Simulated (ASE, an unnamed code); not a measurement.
## h-BN/1T-TaS2 heterobilayer (59 atoms): cost and accuracy of settings

Aim: see how far forces and energy of h-BN/1T-TaS2 heterobilayer (59 atoms) move when the settings change, and what each change costs. A setting counts as converged where the r.m.s. difference of forces stays under 1 % of the r.m.s. force.

Calculated with the unnamed code; Kohn-Sham DFT, PBE+D4, PAW (set soft_2), plane waves.

**1. Starting point**

The cell holds 59 atoms: 16 B, 16 N, 9 Ta and 18 S. Cell: a = 10.048 Å, b = 10.048 Å, c = 18.370 Å, α = 90.0°, β = 90.0°, γ = 120.0°. It derives from BN and TaS2. 16 cells of h-BN (a = 2.504 Å, strained +0.32 %) and 9 cells of 1T-TaS2 (a = 3.36 Å, -0.32 %) on one hexagonal cell, twist 0.00 deg; facing planes 3.31 Å apart; 12 Å of vacuum; displaced by a Gaussian of 0.01 Å. Regions: layer 1, 32 atoms (16 B and 16 N); layer 2, 27 atoms (9 Ta and 18 S). Vacuum lies along c.

As a file:

```xyz
59
Lattice="10.0480 0.0000 0.0000 -5.0240 8.7018 0.0000 0.0000 0.0000 18.3700" Properties=species:S:1:pos:R:3
B     0.0053    1.4571    5.9916
N     1.2570    0.7374    6.0213
B    -1.2765    3.6251    5.9910
N    -0.0085    2.9020    5.9952
B    -2.5106    5.8075    6.0044
N    -1.2426    5.0759    5.9938
B    -3.7820    7.9672    5.9967
N    -2.5279    7.2489    5.9899
B     2.5078    1.4552    5.9914
N     3.7774    0.7243    6.0026
B     1.2688    3.6345    6.0022
N     2.5174    2.9047    6.0180
B     0.0026    5.7984    6.0039
N     1.2651    5.0797    5.9912
B    -1.2636    7.9730    5.9943
N    -0.0024    7.2704    6.0053
B     5.0108    1.4536    6.0053
N     6.2709    0.7429    6.0077
B     3.7626    3.6240    5.9781
N     5.0204    2.9182    6.0053
B     2.5202    5.7949    6.0017
N     3.7594    5.0807    6.0009
B     1.2521    7.9718    6.0048
N     2.5058    7.2531    5.9872
B     7.5281    1.4586    6.0121
N     8.7947    0.7310    6.0031
B     6.2842    3.6064    6.0007
N     7.5273    2.9048    6.0114
B     5.0166    5.7885    5.9875
N     6.2945    5.0868    6.0026
B     3.7633    7.9749    6.0276
N     5.0154    7.2576    5.9877
Ta    5.9003    1.6353   10.8468
S     5.8924    3.5671    9.3189
S     7.5680    2.5893   12.3696
Ta    4.2164    4.5419   10.8238
S     4.2231    6.4669    9.3182
S     5.8983    5.4921   12.3581
Ta    2.5508    7.4488   10.8453
S     7.5686    0.6874    9.3108
S     4.2183    8.4232   12.3643
Ta   -0.8038    1.6601   10.8352
S    -0.8068    3.5855    9.3143
S     0.8618    2.6180   12.3685
Ta   -2.4732    4.5510   10.8287
S    -2.4714    6.4844    9.2969
S    -0.8162    5.5098   12.3573
Ta   -4.1710    7.4408   10.8302
S     0.8685    0.6739    9.3066
S    -2.4909    8.4096   12.3816
Ta    2.5424    1.6493   10.8343
S     2.5446    3.5842    9.3110
S     4.2159    2.5905   12.3715
Ta    0.8713    4.5532   10.8355
S     0.8715    6.5014    9.3134
S     2.5548    5.5221   12.3494
Ta   -0.8058    7.4499   10.8146
S     4.2179    0.6565    9.3132
S     0.8785    8.4048   12.3693
```

Limits known from the start: Beside vacuum, support functions can miss their usual error bounds without a warning. The electron count is odd and the run has no spin polarisation. The levels lack spin–orbit coupling, which is large for the heavy elements here.

**2. Plane-wave single point**

This run is the reference for what follows, at a cutoff of 420 eV.

File input.yaml:

```yaml
crystal:
  lattice:
    - [10.048, 0.0, 0.0]
    - [-5.024, 8.70182, 0.0]
    - [0.0, 0.0, 18.37]
  atoms:
    - { symbol: B, position: [0.08425, 0.16745, 0.32616] }
    - { symbol: "N", position: [0.16747, 0.08474, 0.32778] }
    - { symbol: B, position: [0.08125, 0.41659, 0.32613] }
    - { symbol: "N", position: [0.1659, 0.33349, 0.32636] }
    [... 49 atom lines left out ...]
    - { symbol: Ta, position: [0.34834, 0.52325, 0.58985] }
    - { symbol: S, position: [0.4603, 0.74713, 0.50699] }
    - { symbol: S, position: [0.57155, 0.63459, 0.67226] }
    - { symbol: Ta, position: [0.34787, 0.85613, 0.58871] }
    - { symbol: S, position: [0.4575, 0.07544, 0.50698] }
    - { symbol: S, position: [0.57037, 0.96587, 0.67334] }
kpoints:
  mp_grid: { grid: [2, 2, 1] }
hamiltonian:
  xc: pbe
  dispersion: d4
scf:
  occupations: { method: fermi_dirac, width: 0.025 }
output:
  forces: true
  populations: true
  dos:
    method: { smearing: { sigma: 0.15 } }
    de: 0.1
    projected:
      site_lists:
        B: [B]
        "N": ["N"]
        S: [S]
        Ta: [Ta]
        layer_1: [0, 1, 2, 3, 4, 5, 6, 7, 8, 9, 10, 11, 12, 13, 14, 15, 16, 17, 18, 19, 20, 21, 22, 23, 24, 25, 26, 27, 28, 29, 30, 31]
        layer_2: [32, 33, 34, 35, 36, 37, 38, 39, 40, 41, 42, 43, 44, 45, 46, 47, 48, 49, 50, 51, 52, 53, 54, 55, 56, 57, 58]
  eigenvalues: true
  bader: true
  write_density: true
  write_potential: true
  volumetric_format: npy
```

Command:

```sh
$ dft run input.yaml --threads 4 --pin off --max-ram 8192MiB --backend cpu --events-out ev --progress --plain --runs-dir out
```

Numbers of over 12 decimals in the logs are rounded to 6 here.

The log of the run:

```text
Engine: dft, aarch64-unknown-linux-gnu
Pseudopotentials: kind: paw
Pseudopotential: B, paw, valence charge 3, recommended cutoff 420 eV (normal), B.paw
Pseudopotential: N, paw, valence charge 5, recommended cutoff 420 eV (normal), N.paw
Pseudopotential: Ta, paw, valence charge 13, recommended cutoff 420 eV (normal), Ta.paw
Pseudopotential: S, paw, valence charge 6, recommended cutoff 420 eV (normal), S.paw
[... 5 lines on functional and potentials left out ...]
Crystal: 59 atoms, lattice volume = 1606.197 Å³
Basis set: ecut = 420 eV, 31333 PW (Γ), exchange–correlation on 144×144×250 points (8 copies of the dense FFT grid, shifted against one another)
Bands: 236, of which v1, the nominal top of the filled ones, is band 177 counted from 1 (176 counted from 0)
Symmetry: 1 space group operations
Space group: P1 (ITA 1), of the structure as read, at distance tolerance 1.2e-4 Å
k-points: 4
[... 9 lines on functional and potentials left out ...]
Initial density: superposition of atomic densities (neutral atoms: chi_scale 0, normalization atom), corrected by the library's trained network
Initial wavefunctions: pseudopotential atomic-orbital guess
Functional: x = pbe(κ = 0.804, μ = 0.219515), c = pbe(β = 0.066725)
SCF iter   1: F=—  HF=-114344.746109 eV  |F-HF|=—  |Δ(HF+E_count)|=         —  Δρ=3.45e-3  dr2=9.90e-1  ethr=1.77e-3  ⟨swp⟩=8.8  Hψ=4893  notcnv=0  defer=50
preconditioner: auto → LDOS  [metal: Δε(μ)=0.038 eV  Ē_g=10.360 eV  σ=0.025 eV  W_gap=0.35  n_scr=258 (ndim 8)  ℏωp=15.5 eV  f_vac=0.471  D(μ)=37.65/eV (n_scr^D=246)  β→1.0]
SCF iter   2: F=—  HF=-114344.674219 eV  |F-HF|=—  |Δ(HF+E_count)|=   7.19e-2  Δρ=1.88e-3  dr2=2.53e-1  ethr=2.80e-4  ⟨swp⟩=2.2  Hψ=1268  notcnv=0  defer=184
SCF iter   3: F=—  HF=-114344.678327 eV  |F-HF|=—  |Δ(HF+E_count)|=   4.11e-3  Δρ=2.42e-3  dr2=2.13e-1  ethr=7.17e-5  ⟨swp⟩=2.0  Hψ=1376  notcnv=0  defer=184
SCF iter   4: F=—  HF=-114344.634944 eV  |F-HF|=—  |Δ(HF+E_count)|=   4.34e-2  Δρ=6.84e-4  dr2=1.84e-2  ethr=6.04e-5  ⟨swp⟩=2.0  Hψ=1358  notcnv=0  defer=184
SCF iter   5: F=—  HF=-114344.633622 eV  |F-HF|=—  |Δ(HF+E_count)|=   1.32e-3  Δρ=2.32e-4  dr2=1.48e-3  ethr=5.22e-6  ⟨swp⟩=2.0  Hψ=1294  notcnv=0  defer=184
SCF iter   6: F=—  HF=-114344.633838 eV  |F-HF|=—  |Δ(HF+E_count)|=   2.16e-4  Δρ=1.44e-4  dr2=5.93e-4  ethr=4.18e-7  ⟨swp⟩=2.0  Hψ=1644  notcnv=0  defer=184
SCF iter   7: F=—  HF=-114344.633790 eV  |F-HF|=—  |Δ(HF+E_count)|=   4.88e-5  Δρ=5.92e-5  dr2=1.50e-4  ethr=1.68e-7  ⟨swp⟩=2.0  Hψ=1294  notcnv=0  defer=184
SCF iter   8: F=—  HF=-114344.633775 eV  |F-HF|=—  |Δ(HF+E_count)|=   1.44e-5  Δρ=3.26e-5  dr2=5.15e-5  ethr=4.25e-8  ⟨swp⟩=2.0  Hψ=1174  notcnv=0  defer=184
SCF iter   9: F=—  HF=-114344.632496 eV  |F-HF|=—  |Δ(HF+E_count)|=   1.28e-3  Δρ=2.07e-5  dr2=2.04e-5  ethr=1.46e-8  ⟨swp⟩=2.0  Hψ=1181  notcnv=0  defer=184
SCF iter  10: F=—  HF=-114344.632495 eV  |F-HF|=—  |Δ(HF+E_count)|=   8.81e-7  Δρ=1.21e-5  dr2=7.58e-6  ethr=5.79e-9  ⟨swp⟩=2.0  Hψ=1175  notcnv=0  defer=184
SCF iter  11: F=—  HF=-114344.632495 eV  |F-HF|=—  |Δ(HF+E_count)|=   4.28e-7  Δρ=7.34e-6  dr2=2.81e-6  ethr=2.15e-9  ⟨swp⟩=2.0  Hψ=1167  notcnv=0  defer=184
SCF iter  12: F=—  HF=-114344.632495 eV  |F-HF|=—  |Δ(HF+E_count)|=   3.74e-7  Δρ=4.22e-6  dr2=9.48e-7  ethr=7.95e-10  ⟨swp⟩=2.0  Hψ=1266  notcnv=0  defer=184
SCF iter  13: F=—  HF=-114344.632496 eV  |F-HF|=—  |Δ(HF+E_count)|=   1.94e-7  Δρ=2.30e-6  dr2=3.54e-7  ethr=2.69e-10  ⟨swp⟩=2.0  Hψ=1236  notcnv=0  defer=184
SCF iter  14: F=—  HF=-114344.632496 eV  |F-HF|=—  |Δ(HF+E_count)|=   7.42e-9  Δρ=1.34e-6  dr2=1.29e-7  ethr=1.00e-10  ⟨swp⟩=2.0  Hψ=1143  notcnv=0  defer=184
SCF iter  15: F=-114344.632496 eV  HF=-114344.632496 eV  |F-HF|=3.52e-9  |Δ(HF+E_count)|=   3.86e-8  Δρ=8.27e-7  dr2=4.03e-8  ethr=2.83e-11  ⟨swp⟩=24.8  Hψ=8810  notcnv=0
SCF 1 converged in 15 iterations: F = -114344.632496 eV  dr2 = 4.03e-8
  greatest PAW one-centre occupation: 0.999 electrons in one spin orbital (limit 2), on the Ta atom at site 38 (counted from 0), in its partial waves of l = 0
WARN: The output density's exchange-correlation potential varies sharply where the density is thin. Do not read a vacuum level from v_tot or v_xc, or from such a field of the output density. On a cell that repeats whose density bears no net charge and no dipole along the vacuum's axis use v_es (v_loc + v_h of the components); [...]
SCF converged after 15 iterations
the last check of whether an eigenvalue changes by more than its tolerance under the output density was not made (no_room)
Free energy (F): -114344.632496 eV
Harris-Foulkes:  -114344.632496 eV  (|F-HF|=3.52e-9)
Internal energy: -114344.548836 eV  (E = F + TS)
E sigma→0 (E₀):  -114344.590666 eV
Entropy (-TS):   -0.083660 eV (-1.418 meV/atom)
Fermi energy:    2.141725 eV
--- Per-component energies (eV) ---
  E_band       = -4394.577429
  E_kinetic    = 8151.415068
  E_local      = -127156.318230  (includes V_loc(G=0)·N_el)
  E_nonlocal   = 1564.880565
  E_hartree    = 59880.741286
  E_xc         = -5192.734664
  E_vxc        = -5244.575030  (∫ρ·V_xc dr)
  E_paw        = -89683.480479  (= ΣΔE_a)
  E_vpaw       = -1471.437612  (= ΣTr[D̂ρ^β])
  E_aug_tail   = 0.002932  (compensation charges beyond the density's cutoff)
  E_ewald      = 38102.291339
  E_disp       = -11.346655  (pairwise vdW)
  E_smearing   = -0.083660  (= −TS)
  E_closure    = -0.000000  (closes the sum)
  Σ components = -114344.632496   (vs F -114344.632496, Δ=0.00e0)
--- Forces (eV/Å), atoms counted from 1 ---
  atom   1  B     -0.31960118    -0.02416629     0.23145998
  atom   2  N      0.02496341    -0.66942018    -0.34232814
  atom   3  B      0.90603220     0.13688847     0.15989124
  atom   4  N      0.38340917     0.40722195    -0.10192531
  atom   5  B      0.29424802    -0.21515091    -0.09397078
  atom   6  N     -0.66886886     0.12237296     0.05450208
  atom   7  B      0.21046016     0.72671988     0.05285320
  atom   8  N      0.49973967     0.31810984    -0.01838969
  atom   9  B      0.38329590    -0.21047937     0.31201225
  atom  10  N     -0.97412923     0.05127782    -0.19735693
  atom  11  B     -0.77161414    -0.31485198     0.00193831
  atom  12  N     -0.21169478    -0.18238210    -0.35391811
  atom  13  B      0.21962653     0.46295419    -0.07851404
  atom  14  N     -0.20422470    -0.03652133     0.10627418
[...]
atom  58  S      0.00971483     0.28816764    -0.12547541
  atom  59  S     -0.13752825    -0.03999412     0.03619001
  max |Σ_I F_I| component: 1.71e-4 eV/Å
--- Band table (eV) ---
  k-point 0: bands = ["-66.7721", "-66.7679", "-66.7603", "-66.7567", [... 220 levels ...], "6.7691", "6.7846", "6.8135", "6.8479", "7.3775", "7.5002", "7.7928", "7.7999", "7.8063", "7.8240", "7.8306", "7.8416"]
[...]
--- Löwdin populations: 59 sites ---
  site symbol       q [e]
     0      B      2.5975
     1      N      5.3461
     2      B      2.5916
[...]
58      S      6.1927
  spilling = 0.008124 (of n_electrons = 353.000000)
--- Bader charges: 59 sites ---
  site symbol  charge [e]  shift [e]
     0      B      2.2170     0.0005
     1      N     -2.2093     0.0005
     2      B      2.2175     0.0005
[...]
58      S     -0.9173     0.0026
  estimated error of the sums over rays = 6.8e-4 e
```

Elapsed: 3.7 min, on 4 threads of Arm Neoverse V2, shared host; peak memory 6.6 GiB; 15 min of CPU time.

The program notes that the exchange-correlation potential is rough where the density is thin.

The run gave:

```yaml
free_energy: -114344.6325 eV
free_energy_per_atom: -1938.0446 eV/atom
scf_cycles: 15
r_m_s_force_component: 0.3149 eV/Å
longest_force: 1.426 eV/Å
fermi_energy: 2.142 eV
levels_partly_filled_by_over_2_per_cent: 14
spilling_of_the_projection: 0.008124
```

The r.m.s. force component of 0.31 eV/Å sets the scale for the differences below.

**3. Γ point alone**

Γ alone is the cheapest sampling; it is sound only if the cell is large enough.

input.yaml, as its differences from that of step 2:

```diff
@@ -8,3 +8,3 @@
 kpoints:
-  mp_grid: { grid: [2, 2, 1] }
+  mp_grid: { grid: [1, 1, 1] }
 hamiltonian:
@@ -29,5 +29 @@
   eigenvalues: true
-  bader: true
-  write_density: true
-  write_potential: true
-  volumetric_format: npy
```

The log of the run:

```text
[...]
Crystal: 59 atoms, lattice volume = 1606.197 Å³
Basis set: ecut = 420 eV, 31333 PW (Γ), exchange–correlation on 144×144×250 points (8 copies of the dense FFT grid, shifted against one another)
Bands: 236, of which v1, the nominal top of the filled ones, is band 177 counted from 1 (176 counted from 0)
Symmetry: 1 space group operations
[...]
k-points: 1
[...]
SCF iter   1: F=—  HF=-114344.052713 eV  |F-HF|=—  |Δ(HF+E_count)|=         —  Δρ=4.24e-3  dr2=1.00e0  ethr=1.77e-3  ⟨swp⟩=8.0  Hψ=1178  notcnv=0  defer=9
[...]
SCF iter  17: F=-114343.945321 eV  HF=-114343.945321 eV  |F-HF|=5.50e-8  |Δ(HF+E_count)|=   2.95e-9  Δρ=9.75e-7  dr2=7.28e-8  ethr=2.83e-11  ⟨swp⟩=16.0  Hψ=1228  notcnv=0
SCF 1 converged in 17 iterations: F = -114343.945321 eV  dr2 = 7.28e-8
[...]
SCF converged after 17 iterations
Free energy (F): -114343.945321 eV
[...]
Internal energy: -114343.815617 eV  (E = F + TS)
E sigma→0 (E₀):  -114343.880469 eV
Entropy (-TS):   -0.129704 eV (-2.198 meV/atom)
Fermi energy:    1.169179 eV
[...]
--- Forces (eV/Å), atoms counted from 1 ---
  atom   1  B     -0.31448817    -0.01981961     0.22940595
  atom   2  N      0.02195099    -0.67414097    -0.34993311
  atom   3  B      0.91260008     0.13806442     0.15349172
  atom   4  N      0.37665954     0.40272722    -0.11193202
  atom   5  B      0.29417245    -0.20770761    -0.10652858
  atom   6  N     -0.67084213     0.11806909     0.05789191
  atom   7  B      0.21628675     0.73869210     0.05028359
  atom   8  N      0.49569424     0.30441131    -0.02231514
  atom   9  B      0.38460680    -0.20664007     0.31443891
  atom  10  N     -0.97403815     0.04272745    -0.20681261
  atom  11  B     -0.77118798    -0.31853386     0.00015836
  atom  12  N     -0.21307843    -0.18520295    -0.36070167
  atom  13  B      0.21835447     0.46970705    -0.08067920
  atom  14  N     -0.20250044    -0.04089477     0.11083670
[...]
atom  58  S     -0.26211967     0.17400145    -0.37557383
  atom  59  S     -0.08772629    -0.14951496     0.33437291
  max |Σ_I F_I| component: 3.89e-4 eV/Å
--- Band table (eV) ---
[...]
--- Löwdin populations: 59 sites ---
  site symbol       q [e]
     0      B      2.5998
     1      N      5.3448
     2      B      2.5936
[...]
58      S      6.1792
  spilling = 0.007921 (of n_electrons = 353.000000)
```

Run time: 15 s. Hardware: 4 threads; peak memory 1.6 GiB; 58 s of CPU time.

Forces differ from the reference by 144 meV/Å r.m.s., 46 % of their size, far over a tolerance of 1 %; the energy by +12 meV/atom. The setting is coarser than the default on purpose.

**4. Cutoff 600 eV**

The basis is enlarged, to see how much basis error the reference still holds. It goes from 420 to 600 eV.

input.yaml, as its differences from that of step 3:

```diff
@@ -8,3 +8,3 @@
 kpoints:
-  mp_grid: { grid: [1, 1, 1] }
+  mp_grid: { grid: [2, 2, 1] }
 hamiltonian:
@@ -16,3 +16,3 @@
   forces: true
-  populations: true
+  populations: intrinsic
   dos:
@@ -29 +29,3 @@
   eigenvalues: true
+basis:
+  ecutwfc: "600 eV"
```

The log of the run:

```text
[...]
Crystal: 59 atoms, lattice volume = 1606.197 Å³
Basis set: ecut = 600 eV, 53635 PW (Γ), exchange–correlation on 162×162×300 points (8 copies of the dense FFT grid, shifted against one another)
Bands: 236, of which v1, the nominal top of the filled ones, is band 177 counted from 1 (176 counted from 0)
Symmetry: 1 space group operations
[...]
k-points: 4
[...]
SCF iter   1: F=—  HF=-114344.859122 eV  |F-HF|=—  |Δ(HF+E_count)|=         —  Δρ=3.47e-3  dr2=9.90e-1  ethr=1.77e-3  ⟨swp⟩=8.0  Hψ=4819  notcnv=0  defer=50
[...]
SCF iter  14: F=—  HF=-114344.745881 eV  |F-HF|=—  |Δ(HF+E_count)|=   2.37e-8  Δρ=1.36e-6  dr2=1.29e-7  ethr=9.97e-11  ⟨swp⟩=2.0  Hψ=1199  notcnv=0  defer=184
SCF iter  15: F=-114344.745881 eV  HF=-114344.745881 eV  |F-HF|=1.17e-8  |Δ(HF+E_count)|=   3.10e-8  Δρ=8.25e-7  dr2=3.81e-8  ethr=2.83e-11  ⟨swp⟩=19.8  Hψ=5623  notcnv=0
SCF 1 converged in 15 iterations: F = -114344.745881 eV  dr2 = 3.81e-8
[...]
SCF converged after 15 iterations
Free energy (F): -114344.745881 eV
[...]
Internal energy: -114344.662219 eV  (E = F + TS)
E sigma→0 (E₀):  -114344.704050 eV
Entropy (-TS):   -0.083662 eV (-1.418 meV/atom)
Fermi energy:    2.141701 eV
[...]
Σ components = -114344.745881   (vs F -114344.745881, Δ=0.00e0)
--- Forces (eV/Å), atoms counted from 1 ---
  atom   1  B     -0.31952851    -0.02415997     0.23141948
  atom   2  N      0.02507633    -0.66927805    -0.34228356
  atom   3  B      0.90575636     0.13684332     0.15985682
  atom   4  N      0.38353126     0.40710555    -0.10195576
[...]
atom  59  S     -0.13751939    -0.03998634     0.03584324
  max |Σ_I F_I| component: 1.83e-4 eV/Å
--- Band table (eV) ---
[...]
--- intrinsic populations: 59 sites ---
  site symbol       q [e]
     0      B      2.6235
     1      N      5.3886
     2      B      2.6174
[...]
58      S      6.2580
  spilling = -0.000000 (of n_electrons = 353.000000)
```

Run time: 1.9 min. Hardware: 4 threads; peak memory 5.6 GiB; 7.3 min of CPU time.

The program notes that it cut back its work space to fit the memory limit.

Forces differ from the reference by 0.16 meV/Å r.m.s., 0.051 % of their size, well within a tolerance of 1 %; the energy by -1.9 meV/atom.

**5. Cutoff 350 eV**

The basis is cut, and this run measures the price in accuracy. It goes from 420 to 350 eV.

input.yaml, as its differences from that of step 4:

```diff
@@ -16,5 +16,5 @@
   forces: true
-  populations: intrinsic
+  populations: true
   dos:
-    method: { smearing: { sigma: 0.15 } }
+    method: { smearing: { sigma: 0.08 } }
     de: 0.1
@@ -30,2 +30,2 @@
 basis:
-  ecutwfc: "600 eV"
+  ecutwfc: "350 eV"
```

The log of the run:

```text
Warning: basis.ecutwfc = 350 eV is below the records' recommended 420 eV, and the density's cutoff is lower with it unless basis.ecutrho_ratio is high enough to keep the records' density cutoff: compare with a run at a higher cutoff
[...]
Crystal: 59 atoms, lattice volume = 1606.197 Å³
Basis set: ecut = 350 eV, 23901 PW (Γ), exchange–correlation on 128×128×240 points (8 copies of the dense FFT grid, shifted against one another)
Bands: 236, of which v1, the nominal top of the filled ones, is band 177 counted from 1 (176 counted from 0)
Symmetry: 1 space group operations
[...]
k-points: 4
[...]
SCF iter   1: F=—  HF=-114343.651114 eV  |F-HF|=—  |Δ(HF+E_count)|=         —  Δρ=3.83e-3  dr2=1.01e0  ethr=1.77e-3  ⟨swp⟩=8.8  Hψ=4879  notcnv=0  defer=50
[...]
SCF iter  14: F=—  HF=-114343.540710 eV  |F-HF|=—  |Δ(HF+E_count)|=   3.29e-8  Δρ=1.44e-6  dr2=1.55e-7  ethr=1.13e-10  ⟨swp⟩=2.0  Hψ=996  notcnv=0  defer=184
SCF iter  15: F=-114343.540710 eV  HF=-114343.540710 eV  |F-HF|=3.59e-8  |Δ(HF+E_count)|=   1.28e-8  Δρ=9.67e-7  dr2=5.30e-8  ethr=2.83e-11  ⟨swp⟩=20.5  Hψ=5448  notcnv=0
SCF 1 converged in 15 iterations: F = -114343.540710 eV  dr2 = 5.30e-8
[...]
SCF converged after 15 iterations
Free energy (F): -114343.540710 eV
[...]
Internal energy: -114343.457074 eV  (E = F + TS)
E sigma→0 (E₀):  -114343.498892 eV
Entropy (-TS):   -0.083636 eV (-1.418 meV/atom)
Fermi energy:    2.142025 eV
[...]
Σ components = -114343.540710   (vs F -114343.540710, Δ=0.00e0)
--- Forces (eV/Å), atoms counted from 1 ---
  atom   1  B     -0.32180878    -0.02532660     0.23092066
  atom   2  N      0.02458922    -0.67755219    -0.34230804
  atom   3  B      0.91134053     0.13755413     0.15919632
  atom   4  N      0.38642142     0.41337761    -0.10145711
[...]
atom  59  S     -0.13754196    -0.04001838     0.03920057
  max |Σ_I F_I| component: 1.79e-4 eV/Å
--- Band table (eV) ---
[...]
--- Löwdin populations: 59 sites ---
  site symbol       q [e]
     0      B      2.5952
     1      N      5.3485
     2      B      2.5892
[...]
58      S      6.1927
  spilling = 0.008111 (of n_electrons = 353.000000)
```

Elapsed: 50 s, on 4 threads; peak memory 5.3 GiB; 3.2 min of CPU time.

The program notes that the cutoff lies under the one recommended for these potentials.

Forces differ from the reference by 3.1 meV/Å r.m.s., 0.98 % of their size, within a tolerance of 1 %; the energy by +19 meV/atom.

[end of part 1 of 3]

[Logs are printed without paths, hosts, clocks, repeated set-up lines and the standing remarks that a program may print on its own settings, such as how far it seeks lower states.]

[Hosts, paths, dates, database ids (printed as entryN), source tags and the programs' standing remarks are cut or masked in the printed files.]
